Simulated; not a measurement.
# Scatterers in a linear Mg chain

Aim: how strongly do single defects scatter electrons in this chain?

Calculated with an electronic-structure code; DFT PBE, plane waves, PAW; relaxation of a chain's period, in the first sound run; inputs show where later runs differ.

This is a report of a sequence of runs, with most program output left out.

**1. Starting point**

The cell holds 1 atom: 1 Mg. Its edges and angles: a = 7.500 Å, b = 7.500 Å, c = 2.623 Å, α = 90.0°, β = 90.0°, γ = 90.0°. Vacuum lies along a and b. The structure's axis is c.

**2. The relaxed wire**

Band widths follow the bond lengths, so the chain is relaxed first. The atoms and the third cell vector are free; the box across stays fixed as vacuum. Moments are seeded so that a magnetic state can form if it lies lower. A Fermi-Dirac smearing is set since the result may be a metal. The pressure printed is a third of the stress's trace over the whole box, vacuum included; only the stress along the axis is relaxed.

Input file input.yaml:

```yaml
crystal:
  lattice:
    - [7.5, 0.0, 0.0]
    - [0.0, 7.5, 0.0]
    - [0.0, 0.0, 2.6226]
  atoms:
    - { symbol: Mg, position: [0.5, 0.5, 0.0], spin: 0.5 }
magnetization:
  spin_polarized: true
kpoints:
  mp_grid: { grid: [1, 1, 31] }
scf:
  occupations: { method: fermi_dirac, width: 0.05 }
hamiltonian:
  xc: pbe
relax:
  cell: { fix: [a, b, alpha, beta, gamma] }
  max_steps: 60
```

Command:

```console
dft run input.yaml --threads 4 --pin off --max-ram 8192MiB --backend cpu --events-out ev --progress --plain --runs-dir out
```

Wall time 8.2 s (4 threads of AMD EPYC 7B13 (Zen 3), shared host); peak memory 0.45 GiB; 29 s of CPU time.

The steps of the relaxation:

| step | energy less that of the first step (eV) | largest force component (eV/Å) | pressure (GPa) | volume (Å³) |
| --- | --- | --- | --- | --- |
| 1 | 0.0000 | 0.0000 | 1.25 | 147.52 |
| 2 | -0.1461 | 0.0000 | 0.74 | 154.71 |
| 3 | -0.2358 | 0.0000 | 0.32 | 161.90 |
| 4 | -0.2772 | 0.0000 | -0.02 | 169.28 |
| 5 | -0.2827 | 0.0000 | -0.14 | 172.86 |
| 6 | -0.2829 | 0.0000 | -0.16 | 173.62 |
| 7* | -0.2847 | 0.0000 | -0.15 | 173.62 |
| 8 | -0.2848 | 0.0000 | -0.16 | 174.19 |
| 9* | -0.2848 | 0.0000 | -0.16 | 174.19 |

Relaxation steps marked * repeat the geometry before them on a plane-wave basis chosen anew for their cell, so energy and pressure can jump there.

| cell as run | before | after | change |
| --- | --- | --- | --- |
| c (Å) | 2.623 | 3.097 | +18.1 % |

The relaxed structure:

```
Mg
1.0
     7.50000    0.00000    0.00000
     0.00000    7.50000    0.00000
     0.00000    0.00000    3.09679
Mg
1
Direct
  0.50000 0.50000 0.00000
```

This step gave:

```yaml
energy_at_zero_smearing: -1922.6168 eV
cell_length_along_the_wire: 3.097 Å
```

The cell's length comes to 3.097 Å with no moment. That is +18 % against the start, more than a small adjustment.

The cell grew by 18.1 % in its periodic edges.

**3. The perfect wire**

This step: DFT PBE, plane waves, PAW; channels and complex bands of a perfect chain.

At the relaxed period the Bloch states of the perfect chain are found at each energy: those that move forward count the open channels, and those that decay describe how a disturbance dies away inside the wire itself. An energy step of 0.035 eV is under the 0.039 eV that the program asks for its thermal average at 300 K.

Input file input.yaml:

```yaml
crystal:
  lattice:
    - [7.5, 0.0, 0.0]
    - [0.0, 7.5, 0.0]
    - [0.0, 0.0, 3.0967894808]
  atoms:
    - { symbol: Mg, position: [0.5, 0.5, 0.0] }
kpoints:
  mp_grid: { grid: [1, 1, 26] }
scf:
  occupations: { method: fermi_dirac, width: 0.05 }
hamiltonian:
  xc: pbe
output:
  transmission:
    e_range: [-2, 2]
    de: 0.035
    kmesh: [1, 1]
    reduced_basis: true
    leads: [[0, 0]]
```

The job ended after 14 s (4 threads; peak memory 0.47 GiB; 47 s of CPU time).

Numbers from this step:

- energy at zero smearing: -1922.6157 eV
- channels at the energy nearest the Fermi level, one spin: 0
- conductance of the lead as this run defines it: 3.79e-4 G₀
- slowest decay in the lead at the energy nearest the Fermi level: 0.0339 Å⁻¹
- band gap: 0.4786 eV

Open channels of the lead, one spin against energy, zero at the Fermi level:

| energy (eV) | open channels of the lead, one spin |
| --- | --- |
| -2.00 | 1 |
| -1.90 | 1 |
| -1.79 | 1 |
| -1.69 | 1 |
| -1.58 | 1 |
| -1.48 | 1 |
| -1.37 | 1 |
| -1.23 | 1 |
| -1.12 | 1 |
| -1.02 | 1 |
| -0.92 | 1 |
| -0.81 | 1 |
| -0.70 | 1 |
| -0.60 | 1 |
| -0.49 | 1 |
| -0.39 | 1 |
| -0.28 | 1 |
| -0.18 | 0 |
| -0.07 | 0 |
| -0.01 | 0 |
| 0.07 | 0 |
| 0.17 | 0 |
| 0.28 | 2 |
| 0.38 | 3 |
| 0.48 | 3 |
| 0.59 | 3 |
| 0.69 | 3 |
| 0.80 | 3 |
| 0.91 | 3 |
| 1.01 | 3 |
| 1.11 | 3 |
| 1.22 | 3 |
| 1.36 | 3 |
| 1.47 | 3 |
| 1.57 | 3 |
| 1.68 | 4 |
| 1.78 | 4 |
| 1.89 | 4 |
| 1.99 | 4 |

The slowest values at each energy, most degenerate partners merged, listed up to 1.5 1/Å. The Im kz of the slowest decaying states by energy, zero at the Fermi level:

| energy (eV) | decay 1 (Å⁻¹) | decay 2 (Å⁻¹) | decay 3 (Å⁻¹) | decay 4 (Å⁻¹) |
| --- | --- | --- | --- | --- |
| -2.000 | 0.790 | 0.975 | 1.10 | 1.28 |
| -1.790 | 0.753 | 0.947 | 1.07 | 1.26 |
| -1.615 | 0.720 | 0.923 | 1.05 | 1.24 |
| -1.405 | 0.679 | 0.893 | 1.02 | 1.22 |
| -1.195 | 0.635 | 0.862 | 0.996 | 1.19 |
| -0.985 | 0.588 | 0.830 | 0.968 | 1.17 |
| -0.810 | 0.545 | 0.802 | 0.944 | 1.15 |
| -0.600 | 0.489 | 0.767 | 0.914 | 1.13 |
| -0.390 | 0.426 | 0.731 | 0.883 | 1.10 |
| -0.215 | 0.365 | 0.699 | 0.857 | 1.08 |
| -0.005 | 0.0339 | 0.275 | 0.658 | 0.824 |
| 0.205 | 0.0266 | 0.134 | 0.615 | 0.790 |
| 0.415 | 0.569 | 0.754 | 1.00 | 1.09 |
| 0.590 | 0.527 | 0.723 | 0.978 | 1.06 |
| 0.800 | 0.471 | 0.684 | 0.949 | 1.04 |
| 1.010 | 0.408 | 0.642 | 0.919 | 1.01 |
| 1.185 | 0.347 | 0.605 | 0.894 | 0.987 |
| 1.395 | 0.255 | 0.558 | 0.863 | 0.958 |
| 1.605 | 0.0955 | 0.506 | 0.830 | 0.929 |
| 1.815 | 0.448 | 0.796 | 0.898 | 0.960 |

By hand: the program gives 5.2179 × 10^10 S/m² over the cell's cross-section of 56.25 Å² = 5.625 × 10^-19 m², so one cell conducts 2.935 × 10^-8 S. Divided by G0 = 2e²/h = 7.748 × 10^-5 S this is 3.8e-4 G0, a resistance of 34071 kΩ.

At the computed energy nearest the Fermi level there are 0 channels a spin, and the thermal average gives 3.8e-4 G₀; the gap is 0.48 eV.

**4. Relaxing the junction**

This step: DFT PBE, plane waves, PAW; relaxation of a junction in a chain, ends held.

System of this step: linear Mg chain, HH set into the chain. The cell holds 14 atoms: 12 Mg and 2 H. Cell: a = 7.500 Å, b = 7.500 Å, c = 38.657 Å, α = 90.0°, β = 90.0°, γ = 90.0°. Regions: held atoms, 7 atoms (7 Mg); free atoms, 7 atoms (5 Mg and 2 H). Vacuum lies along a and b. The structure's axis is c.

7 atoms at the defect are free to relax, while 7 stay where the perfect chain has them, so that the ends still repeat as a lead.

Input file input.yaml:

```yaml
crystal:
  lattice:
    - [7.5, 0.0, 0.0]
    - [0.0, 7.5, 0.0]
    - [0.0, 0.0, 38.65687377]
  atoms:
    - { symbol: Mg, position: [0.5, 0.5, 0.0] }
    - { symbol: Mg, position: [0.5, 0.5, 0.080109672] }
    - { symbol: Mg, position: [0.5, 0.5, 0.160219344] }
    - { symbol: Mg, position: [0.5, 0.5, 0.240329016] }
    - { symbol: Mg, position: [0.5, 0.5, 0.320438688] }
    - { symbol: Mg, position: [0.5, 0.5, 0.40054836] }
    - { symbol: Mg, position: [0.5, 0.5, 0.480658032] }
    - { symbol: Mg, position: [0.5, 0.5, 0.59945164] }
    - { symbol: Mg, position: [0.5, 0.5, 0.679561312] }
    - { symbol: Mg, position: [0.5, 0.5, 0.759670984] }
    - { symbol: Mg, position: [0.5, 0.5, 0.839780656] }
    - { symbol: Mg, position: [0.5, 0.5, 0.919890328] }
    - { symbol: H, position: [0.5, 0.5, 0.522927358] }
    - { symbol: H, position: [0.5, 0.5, 0.544915686] }
kpoints:
  mp_grid: { grid: [1, 1, 2] }
scf:
  occupations: { method: fermi_dirac, width: 0.05 }
hamiltonian:
  xc: pbe
relax:
  constraints: [{ sites: [0, 1, 2, 3, 9, 10, 11] }]
  f_tol: 0.03
  max_steps: 40
```

Wall time 50 s (4 threads); peak memory 2 GiB.

The steps of the relaxation:

| step | energy less that of the first step (eV) | largest force component (eV/Å) |
| --- | --- | --- |
| 1 | 0.0000 | 2.5240 |
| 2 | -0.4010 | 0.8920 |
| 3 | -0.4987 | 0.0565 |
| 4 | -0.4992 | 0.0419 |
| 5 | -0.5000 | 0.0355 |
| 6 | -0.5022 | 0.0579 |
| 7 | -0.5043 | 0.0910 |
| 8 | -0.5243 | 0.2351 |
| 9 | -0.5720 | 0.4167 |
| 10 | -0.6569 | 0.1985 |
| 11 | -0.6796 | 0.0381 |
| 12 | -0.6808 | 0.0086 |
| 13 | -0.6757 | 0.1696 |
| 14 | -0.6808 | 0.0016 |

Relaxation step 13 was tried and not accepted.

Forces are held to the 8 operations that the run works with; a distortion that breaks them can't arise in this run.

The atoms that moved most (Å):

| atom | dx | dy | dz | length |
| --- | --- | --- | --- | --- |
| H14 | 0.000 | 0.000 | 0.737 | 0.737 |
| Mg7 | 0.000 | 0.000 | -0.495 | 0.495 |
| H13 | 0.000 | 0.000 | -0.408 | 0.408 |
| Mg8 | 0.000 | 0.000 | 0.350 | 0.350 |
| Mg6 | 0.000 | 0.000 | -0.302 | 0.302 |
| Mg9 | 0.000 | 0.000 | 0.158 | 0.158 |
| Mg5 | 0.000 | 0.000 | -0.145 | 0.145 |

This step gave:

- energy at zero smearing: -23102.3076 eV

The largest force component on a free atom ends at 0.002 eV/Å, under the limit of 0.03. The first H ends nearest to Mg at 1.72 Å. 1 atom of the wire itself, hydrogen apart, moved by over 0.45 Å, up to 0.50 Å.

**5. Transmission between the leads, 14 atoms, defect HH set into the chain**

This step: DFT PBE, plane waves, PAW; transmission of a junction in a chain.

The cell is now read as a scatterer between two semi-infinite leads, named by two sites one period apart. The scattering states in its self-consistent potential are matched to the leads' states at each energy. One point across is taken, as for a wire in vacuum.

Input file input.yaml:

```yaml
crystal:
  lattice:
    - [7.5, 0.0, 0.0]
    - [0.0, 7.5, 0.0]
    - [0.0, 0.0, 38.65687377]
  atoms:
    - { symbol: Mg, position: [0.5, 0.5, 0.0] }
    - { symbol: Mg, position: [0.5, 0.5, 0.080109672] }
    - { symbol: Mg, position: [0.5, 0.5, 0.160219344] }
    - { symbol: Mg, position: [0.5, 0.5, 0.240329016] }
    - { symbol: Mg, position: [0.5, 0.5, 0.3166884344] }
    - { symbol: Mg, position: [0.5, 0.5, 0.3927338938] }
    - { symbol: Mg, position: [0.5, 0.5, 0.4678524323] }
    - { symbol: Mg, position: [0.5, 0.5, 0.6085083287] }
    - { symbol: Mg, position: [0.5, 0.5, 0.6836365074] }
    - { symbol: Mg, position: [0.5, 0.5, 0.759670984] }
    - { symbol: Mg, position: [0.5, 0.5, 0.839780656] }
    - { symbol: Mg, position: [0.5, 0.5, 0.919890328] }
    - { symbol: H, position: [0.5, 0.5, 0.5123743481] }
    - { symbol: H, position: [0.5, 0.5, 0.5639880679] }
kpoints:
  mp_grid: { grid: [1, 1, 4] }
scf:
  occupations: { method: fermi_dirac, width: 0.05 }
hamiltonian:
  xc: pbe
output:
  transmission:
    e_range: [-2, 2]
    de: 0.035
    kmesh: [1, 1]
    reduced_basis: true
    leads: [[11, 0]]
  dos: { projected: true, e_range: [-4, 3] }
  write_potential: true
  write_density: true
  volumetric_format: npy
  elf: true
```

Elapsed: 89 s, on 4 threads; peak memory 3.4 GiB.

Numbers from this step:

```yaml
energy_at_zero_smearing: -23102.3082 eV
transmission_at_the_energy_nearest_the_fermi_level_one_spin: 0
step_of_the_lead_s_hamiltonian: 5.9 meV
slowest_decay_in_the_lead_at_the_energy_nearest_the_fermi_level: 0.0184 Å⁻¹
conductance_of_the_junction: 0.003177 G₀
```

Transmission, one spin against energy, zero at the Fermi level:

| energy (eV) | transmission, one spin |
| --- | --- |
| -2.000 | 0.659 |
| -1.895 | 0.640 |
| -1.790 | 0.622 |
| -1.685 | 0.602 |
| -1.615 | 0.586 |
| -1.510 | 0.558 |
| -1.405 | 0.521 |
| -1.300 | 0.476 |
| -1.195 | 0.424 |
| -1.090 | 0.369 |
| -0.985 | 0.314 |
| -0.915 | 0.280 |
| -0.810 | 0.235 |
| -0.705 | 0.196 |
| -0.600 | 0.164 |
| -0.495 | 0.138 |
| -0.390 | 0.115 |
| -0.285 | 0.0938 |
| -0.215 | 0.0780 |
| -0.110 | 0.0435 |
| -0.005 | 0 |
| 0.100 | 0 |
| 0.205 | 0 |
| 0.310 | 0 |
| 0.415 | 0 |
| 0.485 | 0.0143 |
| 0.590 | 0.0559 |
| 0.695 | 0.0795 |
| 0.800 | 0.0988 |
| 0.905 | 0.118 |
| 1.010 | 0.138 |
| 1.115 | 0.162 |
| 1.185 | 0.181 |
| 1.290 | 0.214 |
| 1.395 | 0.255 |
| 1.500 | 0.309 |
| 1.605 | 0.392 |
| 1.675 | 0.548 |
| 1.710 | 0.0891 |
| 1.745 | 0.379 |
| 1.815 | 0.486 |
| 1.885 | 0.612 |

Open channels of the lead, one spin against energy, zero at the Fermi level:

energy (eV), open channels of the lead, one spin and a bar:
```
   -2.000       1.00 ########
   -1.790       1.00 ########
   -1.615       1.00 ########
   -1.405       1.00 ########
   -1.195       1.00 ########
   -0.985       1.00 ########
   -0.810       1.00 ########
   -0.600       1.00 ########
   -0.390       1.00 ########
   -0.215       1.00 ########
   -0.005       0.00 
    0.205       0.00 
    0.415       0.00 
    0.590       3.00 ######################
    0.800       3.00 ######################
    1.010       3.00 ######################
    1.185       3.00 ######################
    1.395       3.00 ######################
    1.605       3.00 ######################
    1.815       4.00 ##############################
```

Projected DOS an atom over height of the atomic layer and energy from the Fermi level. Layers: Mg Mg Mg Mg Mg Mg Mg H H Mg Mg Mg Mg Mg (hydrogen named only where alone); broadened by a Gaussian of 0.15 eV, since few k-points sample the long cell.

Ten even steps from '_' (0.00 states/eV) to '@' (1.52 states/eV), each cell a mean:
```
______......::..__::......__
____________..____..________
::::::........____........::
::........__..____..........
____________________________
____________________________
____________________________
____________..____..________
......______........______..
::::..______........______::
____::::..__......____..::::
....::--..__..::....__..--::
::::__::::..__::::__..--::__
::::....::..__..::__..--....
..::--..::::__::::__::::..==
::::--::..--..::::..::::--::
--::----..--..::::..::::==::
==------::--::::::::::--==--
==++++==::----..::------++++
######++--==--..::::====++%%
****++##@@**::::..::@@@@****
....::**@@##..__..::**++::..
```
Columns: height of the atomic layer (Å) from 0 to 35.6 (not evenly spaced); rows upwards: energy from the Fermi level (eV) from -3.98 to 1.47.

Electrostatic potential energy in the ca plane at fractional y = 0.500, with atoms of Mg and H within 0.2 Å of it. With pseudopotentials it is smooth inside the atoms' cores, unlike the true potential.

Values in eV, 11 rows by 16 columns, each cell a mean:
```
  1   1   1   1   1   1   1   1   2   2   2   2   1   1   1   1
  1   1   1   1   1   1   1   1   2   2   2   2   1   1   1   1
  1   0   1   1   0   1   1   0   1   2   2   2   0   0   1   0
 -1  -4  -1  -1  -4  -1  -1  -4   1   3   3   1  -4  -2  -1  -4
 -5 -31  -8  -7 -31  -6  -9 -30  -4  -1   0  -4 -28 -13  -4 -31
 -9 -53 -14 -12 -53 -11 -18 -51 -15 -13  -9 -17 -47 -23  -7 -52
 -3 -19  -5  -4 -19  -4  -6 -18  -2   2   2  -1 -17  -8  -3 -19
  0  -2   0   0  -2   0  -1  -2   1   3   3   1  -2  -1   0  -2
  1   0   1   1   0   1   1   1   1   2   2   2   1   1   1   0
  1   1   1   1   1   1   1   1   2   2   2   2   1   1   1   1
  1   1   1   1   1   1   1   1   2   2   2   2   1   1   1   1
```
Columns run along c (16.0 Å, from fractional 0.28 to 0.70 of the cell; values clipped at the 3rd and 97th percentile), rows up along a (7.5 Å). Atoms in or near the plane, at fractional coordinates: Mg at (0.32, 0.50), Mg at (0.39, 0.50), Mg at (0.47, 0.50), Mg at (0.61, 0.50), Mg at (0.68, 0.50), H at (0.51, 0.50), H at (0.56, 0.50).

Valence density in the ca plane at fractional y = 0.500, with atoms of Mg and H within 0.2 Å of it. It is the smooth field of the valence electrons, not physical close to the nuclei.

Values in e/Å³, 11 rows by 16 columns, each cell a mean:
```
 0  0  0  0  0  0  0  0  0  0  0  0  0  0  0  0
 0  0  0  0  0  0  0  0  0  0  0  0  0  0  0  0
 0  0  0  0  0  0  0  0  0  0  0  0  0  0  0  0
 0  0  0  0  0  0  0  0  0  0  0  0  0  0  0  0
 0  3  0  0  3  0  0  3  0  0  0  0  3  1  0  3
 0 14  1  1 14  0  1 13  1  1  0  1 12  2  0 14
 0  1  0  0  1  0  0  1  0  0  0  0  1  0  0  1
 0  0  0  0  0  0  0  0  0  0  0  0  0  0  0  0
 0  0  0  0  0  0  0  0  0  0  0  0  0  0  0  0
 0  0  0  0  0  0  0  0  0  0  0  0  0  0  0  0
 0  0  0  0  0  0  0  0  0  0  0  0  0  0  0  0
```
Columns run along c (16.0 Å, from fractional 0.28 to 0.70 of the cell), rows up along a (7.5 Å). Atoms in or near the plane, at fractional coordinates: Mg at (0.32, 0.50), Mg at (0.39, 0.50), Mg at (0.47, 0.50), Mg at (0.61, 0.50), Mg at (0.68, 0.50), H at (0.51, 0.50), H at (0.56, 0.50).

ELF in the ca plane at fractional y = 0.500, with atoms of Mg and H within 0.2 Å of it. It is the smooth field of the valence electrons, not physical close to the nuclei.

Ten even steps from '0' (0.00 × 1e-1) to '9' (10.00 × 1e-1), each cell a mean:
```
00000000000000000100000000000000000001000000
00000000000000001110000000000000000011100000
11000001110000013321000000000000000123321000
32211123332111245542000000000000000135542111
65432346654222467763111232000133111357775322
87643468886434689974224675100477422368987533
98521379985213799962115998302799721148998411
97211049972010499711104999514999611115995111
95133217951342179513323999725999513322993233
93232316942323169323233999826999433231882322
94233317942333179423333999826999423331882233
96122128961221289612213999614999612214994122
98410169984101699840015999402899720027997200
88643478986324789973125897201588621268997533
76533457775323578874212453000255311368886433
43221234543112356652100110000011101246653211
21100012221000124431000000000000000124431000
00000000100000012220000000000000000012210000
00000000000000001110000000000000000011100000
00000000000000000000000000000000000001000000
```
Columns run along c (16.0 Å, from fractional 0.28 to 0.70 of the cell), rows up along a (7.5 Å). Atoms in or near the plane, at fractional coordinates: Mg at (0.32, 0.50), Mg at (0.39, 0.50), Mg at (0.47, 0.50), Mg at (0.61, 0.50), Mg at (0.68, 0.50), H at (0.51, 0.50), H at (0.56, 0.50).

By hand: the program gives 4.3757 × 10^11 S/m² over the cell's cross-section of 56.25 Å² = 5.625 × 10^-19 m², so one cell conducts 2.461 × 10^-7 S. Divided by G0 = 2e²/h = 7.748 × 10^-5 S this is 0.00318 G0, a resistance of 4063 kΩ.

The conductance is 0.00318 G₀, with 0 channels a spin open in the lead; the transmission at the nearest energy alone would give 0 G₀, so T(E) varies within the thermal window. The lead's Hamiltonian steps by 5.9 meV, which the program lets pass, though it counts in the error estimate. The largest term of the program's error estimate is 100 %.

[end of part 1 of 2]

[Logs are printed without paths, hosts, clocks, repeated set-up lines and the standing remarks that a program may print on its own settings, such as how far it seeks lower states.]

[Hosts, paths, dates, database ids (printed as entryN), source tags and the programs' standing remarks are cut or masked in the printed files.]
